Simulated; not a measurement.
**SnSe2/SnSe2 (1T bilayer): the gap up the ladder of methods**

What gap does each level of theory give for SnSe2/SnSe2 (1T bilayer), and in what time?

Main program and level: unnamed code; density functionals, hybrids and G0W0, plane waves, PAW.

Report form: the programs' logs are mostly left out.

In doubt: masses and optical values from hybrid runs of this build are listed as unsure, which bears on the screening that GW takes from such a start.

## 1. The structure

The cell holds 6 atoms: 2 Sn and 4 Se. Cell: a = 3.831 Å, b = 3.831 Å, c = 42.000 Å, α = 90.0°, β = 90.0°, γ = 120.0°. Regions: layer 1 (SnSe2), 3 atoms (1 Sn and 2 Se); layer 2 (SnSe2), 3 atoms (1 Sn and 2 Se). Vacuum lies along c.

The structure was relaxed with PBE-D3(BJ). In the band run's own cell and settings the largest force is 0.09 eV/Å. The runs that relaxed it are not among those shown. The Coulomb interaction is cut off across the vacuum.

The logs state that the PAW files were generated under PBE.

## 2. PBE on the 6×6×1 mesh

Levels along a band path and on the mesh show where this functional puts the band edges.

This step: DFT, PBE, plane waves, PAW; PAW set soft_1.

input.yaml reads:

```yaml
crystal:
  lattice:
    - [3.831197369, 0.0, 0.0]
    - [-1.9155986845, 3.3179142485, 0.0]
    - [0.0, 0.0, 42.0]
  atoms:
    - { symbol: Sn, position: [0.0, 0.0, 0.4259451753] }
    - { symbol: Se, position: [0.3333333333, 0.6666666667, 0.4639035979] }
    - { symbol: Se, position: [0.6666666667, 0.3333333333, 0.3879572169] }
    - { symbol: Sn, position: [0.3333333333, 0.6666666667, 0.5740548247] }
    - { symbol: Se, position: [0.6666666667, 0.3333333333, 0.6120427831] }
    - { symbol: Se, position: [0.0, 0.0, 0.5360964021] }
  periodic: [true, true, false]
kpoints:
  mp_grid: { grid: [6, 6, 1] }
  band_path:
    path:
      - [0, 0, 0]
      - [0.5, 0, 0]
      - [0.3333333333333, 0.3333333333333, 0]
      - [0, 0, 0]
    npoints: 10
hamiltonian:
  xc: pbe
  pseudopotentials: { kind: paw, paw: { folder: soft_1 } }
scf:
  occupations: { method: fermi_dirac, width: 0.02 }
  n_extra_bands: 6
output:
  eigenvalues: true
  forces: true
  stress: true
  write_density: true
  write_potential: true
  elf: true
  volumetric_format: npy
```

On the command line:

```bash
dft run input.yaml --threads 4 --pin off --max-ram 17510MiB --backend cpu --events-out ev --progress --plain --runs-dir out
```

Wall time 5.7 s (4 threads of AMD EPYC 9R14 (Zen 4), shared host); peak memory 1.3 GiB.

This step gave:

| Quantity | Value |
| --- | --- |
| filled bands | 46 |
| gap | 0.4792 eV |
| valence top at | k = (0.150, 0.000, 0.000) |
| conduction bottom at | M |
| least direct gap | 0.7801 eV |
| cell height | 42 Å |
| thickness between outer atoms | 9.412 Å |
| ionisation potential (top face) | 5.940 eV |
| electron affinity (top face) | 5.461 eV |

Over mesh and path the gap is 0.479 eV, from k = (0.150, 0.000, 0.000) to k = (0.500, 0.000, 0.000). The least direct gap found is 0.780 eV, at k = (0.500, 0.000, 0.000).

## 3. PBE+SOC on the 6×6×1 mesh

This run has two-component orbitals with spin-orbit coupling.

This step: DFT, PBE with spin-orbit coupling, plane waves, PAW; PAW set soft_1.

Edit input.yaml of step 2 so:

```diff
@@ -17,13 +17,16 @@
     path:
-      - [0, 0, 0]
-      - [0.5, 0, 0]
-      - [0.3333333333333, 0.3333333333333, 0]
-      - [0, 0, 0]
-    npoints: 10
+      - [0.0, 0.0, 0.0]
+      - [0.5, 0.0, 0.0]
+      - [0.3333333333, 0.3333333333, 0.0]
+      - [0.15, 0.0, 0.0]
+    npoints: 1
 hamiltonian:
   xc: pbe
-  pseudopotentials: { kind: paw, paw: { folder: soft_1 } }
+  pseudopotentials: { kind: paw_fr, paw: { folder: soft_1 } }
 scf:
   occupations: { method: fermi_dirac, width: 0.02 }
-  n_extra_bands: 6
+  n_extra_bands: 12
+magnetization:
+  noncollinear: true
+  spin_orbit: true
 output:
@@ -32,5 +35 @@
   stress: true
-  write_density: true
-  write_potential: true
-  elf: true
-  volumetric_format: npy
```

Elapsed: 26 s, on 4 threads; peak memory 3.3 GiB; 1.7 min of CPU time.

This step gave:

```
gap                             : 0.4601 eV
valence top at                  : Γ
conduction bottom at            : M
least direct gap                : 0.7288 eV
cell height                     : 42 Å
thickness between outer atoms   : 9.412 Å
ionisation potential (top face) : 5.898 eV
electron affinity (top face)    : 5.438 eV
```

Over mesh and listed points the gap is 0.460 eV, from k = Γ to k = (0.500, 0.000, 0.000). The least direct gap found is 0.729 eV, at k = (0.500, 0.000, 0.000). PBE+SOC against PBE: 0.460 − 0.479 = −0.019 eV. Mesh, set of files and cutoff are the same, but the valence top lies at another k point, so this need not be the shift of one pair of states. The spin-orbit run sees mesh and listed points alone, so its gap is an upper bound: the coupling can move an edge off these points, and the change over the zone, its sign included where it is small, is not known.

## 4. HSE06 on the 6×6×1 mesh

HSE06 mixes in a quarter of exact exchange at short range.

This step: DFT, HSE06, plane waves, PAW; PAW set soft_1.

Edit input.yaml of step 3 so:

```diff
@@ -23,13 +23,8 @@
 hamiltonian:
-  xc: pbe
-  pseudopotentials: { kind: paw_fr, paw: { folder: soft_1 } }
+  xc: hse06
+  pseudopotentials: { kind: paw, paw: { folder: soft_1 } }
 scf:
-  occupations: { method: fermi_dirac, width: 0.02 }
-  n_extra_bands: 12
-magnetization:
-  noncollinear: true
-  spin_orbit: true
+  occupations: { method: fixed }
+  n_extra_bands: 6
 output:
   eigenvalues: true
-  forces: true
-  stress: true
```

The job ended after 2.6 min (4 threads; peak memory 9 GiB).

Numbers from this step:

```yaml
gap: 1.092 eV
valence_top_at: k = (0.150, 0.000, 0.000)
conduction_bottom_at: M
least_direct_gap: 1.427 eV
ionisation_potential_top_face: 6.476 eV
electron_affinity_top_face: 5.384 eV
exact_exchange_fraction: 0.25
```

Over mesh and listed points the gap is 1.092 eV, from k = (0.150, 0.000, 0.000) to k = (0.500, 0.000, 0.000). The least direct gap found is 1.427 eV, at k = (0.500, 0.000, 0.000). On the 6×6×1 mesh alone the same run gives 1.099 eV, so that mesh misses an edge of HSE06: 1.099 − 1.092 = +0.007 eV. HSE06 against PBE: 1.092 − 0.479 = +0.613 eV, with the same mesh, files and cutoff, and both edges at the same k points.

## 5. G0W0@PBE, 6×6×1 mesh, 787 empty bands, screening to 75 eV, PAW set soft_1 files

G0W0 replaces the xc potential by a self-energy built once from the orbitals of the start. Levels are corrected in the window of bands that the input names, at points of the mesh.

This step: G0W0 on PBE, plane waves, PAW; PAW set soft_1.

Edit input.yaml of step 4 so:

```diff
@@ -15,11 +15,4 @@
   mp_grid: { grid: [6, 6, 1] }
-  band_path:
-    path:
-      - [0.0, 0.0, 0.0]
-      - [0.5, 0.0, 0.0]
-      - [0.3333333333, 0.3333333333, 0.0]
-      - [0.15, 0.0, 0.0]
-    npoints: 1
 hamiltonian:
-  xc: hse06
+  xc: pbe
   pseudopotentials: { kind: paw, paw: { folder: soft_1 } }
@@ -27,4 +20,8 @@
   occupations: { method: fixed }
-  n_extra_bands: 6
-output:
-  eigenvalues: true
+  convergence: { dr2_threshold: 1.0e-10 }
+gw:
+  n_empty_bands: 787
+  ecut_chi: 75.0
+  qp_bands: [v2, c2]
+  qp_kpoints: band_edges
+  screening: { model: contour_deformation }
```

It took 11 min on 4 threads; peak memory 7.6 GiB.

This step gave:

| Quantity | Value |
| --- | --- |
| bands summed | 833 |
| plane waves in the screening matrix | 797 |
| G0W0 gap over the corrected points | 1.198 eV |
| k of the valence top | 0, 0.1667, 0 |
| k of the conduction bottom | 0, -0.5, 0 |
| starting gap on the mesh | 0.4850 eV |
| Z at the valence top | 0.7196 |
| Z at the conduction bottom | 0.7475 |
| least direct G0W0 gap over the corrected points | 1.519 eV |

Over all 7 irreducible mesh points the G0W0 gap is 1.198 eV, from k = (0.000, 0.167, 0.000) to k = (0.000, -0.500, 0.000). The PBE gap of this run on the mesh is 0.485 eV. The two states that bound the G0W0 gap lie that far apart at the start, so the correction of the gap is 1.198 − 0.485 = +0.713 eV.

## 6. G0W0@HSE06, 6×6×1 mesh, 365 empty bands, screening to 45 eV, PAW set soft_1 files

This step: G0W0 on HSE06, plane waves, PAW; PAW set soft_1.

Edit input.yaml of step 5 so:

```diff
@@ -16,3 +16,3 @@
 hamiltonian:
-  xc: pbe
+  xc: hse06
   pseudopotentials: { kind: paw, paw: { folder: soft_1 } }
@@ -20,6 +20,5 @@
   occupations: { method: fixed }
-  convergence: { dr2_threshold: 1.0e-10 }
 gw:
-  n_empty_bands: 787
-  ecut_chi: 75.0
+  n_empty_bands: 365
+  ecut_chi: 45
   qp_bands: [v2, c2]
```

Run time: 10 min. Hardware: 4 threads; peak memory 9 GiB; 38 min of CPU time.

Numbers from this step:

- bands summed: 411
- plane waves in the screening matrix: 357
- G0W0 gap over the corrected points: 1.538 eV
- k of the valence top: 0, 0.1667, 0
- k of the conduction bottom: 0, -0.5, 0
- starting gap on the mesh: 1.099 eV
- Z at the valence top: 0.7661
- Z at the conduction bottom: 0.7908
- least direct G0W0 gap over the corrected points: 1.893 eV

Over all 7 irreducible mesh points the G0W0 gap is 1.538 eV, from k = (0.000, 0.167, 0.000) to k = (0.000, -0.500, 0.000). The HSE06 gap of this run on the mesh is 1.099 eV. The two states that bound the G0W0 gap lie that far apart at the start, so the correction of the gap is 1.538 − 1.099 = +0.439 eV. G0W0@HSE06 against G0W0@PBE with 833 bands: 1.538 − 1.198 = +0.340 eV. The runs also differ in empty bands (787 and 365) and screening cutoff (eV) (75.0 and 45), so how much of this comes from the start alone is not known.

## 7. The ladder

Each gap is the least one over the points named; times are wall times on shared hosts, not benchmarks. A G0W0 time includes the run's own self-consistent start. Runs with listed points see these and the mesh alone, so an edge that moves elsewhere is missed. Rows marked * are further runs, not shown as steps, whose inputs differ from the G0W0 step on the same start in the columns given; solver thresholds can differ too. Symmetry makes (0.500, 0.000, 0.000) and (0.000, -0.500, 0.000) one point.

```csv
level,mesh,"files, cutoff","bands summed, screening",points,gap (eV),valence top,conduction bottom,least direct gap (eV),time
PBE,6×6×1,"soft_1 PAW, 420 eV",-,mesh and path,0.479,"(0.150, 0.000, 0.000)","(0.500, 0.000, 0.000)",0.780,5.7 s
PBE+SOC,6×6×1,"soft_1 PAW, 420 eV",-,mesh and listed points,0.460,Γ,"(0.500, 0.000, 0.000)",0.729,26 s
HSE06,6×6×1,"soft_1 PAW, 420 eV",-,mesh and listed points,1.092,"(0.150, 0.000, 0.000)","(0.500, 0.000, 0.000)",1.427,2.6 min
G0W0@PBE*,6×6×1,"soft_1 PAW, 420 eV","364, 41 eV",all 7 irreducible mesh points,1.162,"(0.000, 0.167, 0.000)","(0.000, -0.500, 0.000)",1.502,95 s
G0W0@PBE,6×6×1,"soft_1 PAW, 420 eV","833, 75 eV",all 7 irreducible mesh points,1.198,"(0.000, 0.167, 0.000)","(0.000, -0.500, 0.000)",1.519,11 min
G0W0@HSE06,6×6×1,"soft_1 PAW, 420 eV","411, 45 eV",all 7 irreducible mesh points,1.538,"(0.000, 0.167, 0.000)","(0.000, -0.500, 0.000)",1.893,10 min
```

## 8. Summary of results

```
PBE, over mesh and path                                         : 0.479 eV
PBE+SOC, over mesh and listed points                            : 0.460 eV
HSE06, over mesh and listed points                              : 1.092 eV
G0W0@PBE (833 bands, 6×6×1), over all 7 irreducible mesh points : 1.198 eV
G0W0@HSE06, over all 7 irreducible mesh points                  : 1.538 eV
known limits                                                    : finite bands, screening cutoff and k mesh; no spin-orbit coupling in G0W0
```

What this shows: The rows run from 0.460 eV (PBE+SOC) to 1.538 eV (G0W0@HSE06). They differ in bands and screening cutoff of G0W0 and the points over which the gap was sought as well as in level, so only pairs that share these are like for like. HSE06 against PBE: 1.092 − 0.479 = +0.613 eV, with the same mesh, files and cutoff, and both edges at the same k points. G0W0@PBE (833 bands, 6×6×1) moves the gap of its own start on the mesh by 1.198 − 0.485 = +0.713 eV, between the same two levels. Over mesh and path, PBE puts the valence top at k = (0.150, 0.000, 0.000), where no G0W0 correction was computed. The G0W0 gap over the whole zone is therefore not known from this run; at its settings it can only be equal to or under the 1.198 eV found, and no correction is carried over from another point. For the start itself the gap is 0.479 eV over mesh and path and 0.485 eV on the mesh of the G0W0 run. G0W0@HSE06 moves the gap of its own start on the mesh by 1.538 − 1.099 = +0.439 eV, between the same two levels. Over mesh and listed points, HSE06 puts the valence top at k = (0.150, 0.000, 0.000), where no G0W0 correction was computed. The G0W0 gap over the whole zone is therefore not known from this run; at its settings it can only be equal to or under the 1.538 eV found, and no correction is carried over from another point. For the start itself the gap is 1.092 eV over mesh and listed points and 1.099 eV on the mesh of the G0W0 run. What spin-orbit coupling does to the G0W0 levels was not computed, so no sum with the G0W0 gap is formed. For G0W0@PBE: from 364 bands and 41 eV to 833 bands and 75 eV the gap moves by 1.198 − 1.162 = +0.036 eV; bands and screening cutoff rise together, so their parts are not told apart. Two runs can't test a law of convergence, so the limit is not known. The other G0W0 rows are shown at one basis each (411 bands), so their distance from the limit is not known here. The G0W0 runs are scalar-relativistic. No pair of G0W0 runs that differ in the mesh alone is shown (6×6×1 is a supercell whose nearest images lie 23 Å apart), so the error from the mesh is not known here. G0W0 is shown with one set of atomic data (soft_1 PAW), so the error from the files is not known here.

[Paths, hosts, dates, memory and timing lines, banners, echoed tables and standing remarks are left out of the program output.]

[Logs are printed without paths, hosts, clocks, repeated set-up lines and the standing remarks that a program may print on its own settings, such as how far it seeks lower states.]

[Runs of the session that timed out or met a known fault of the program may be left out.]

[Cells called generated may have been cut or substituted from an entry of the Crystallography Open Database or the Materials Project.]

[Hosts, paths, dates, database ids (printed as entryN), source tags and the programs' standing remarks are cut or masked in the printed files.]
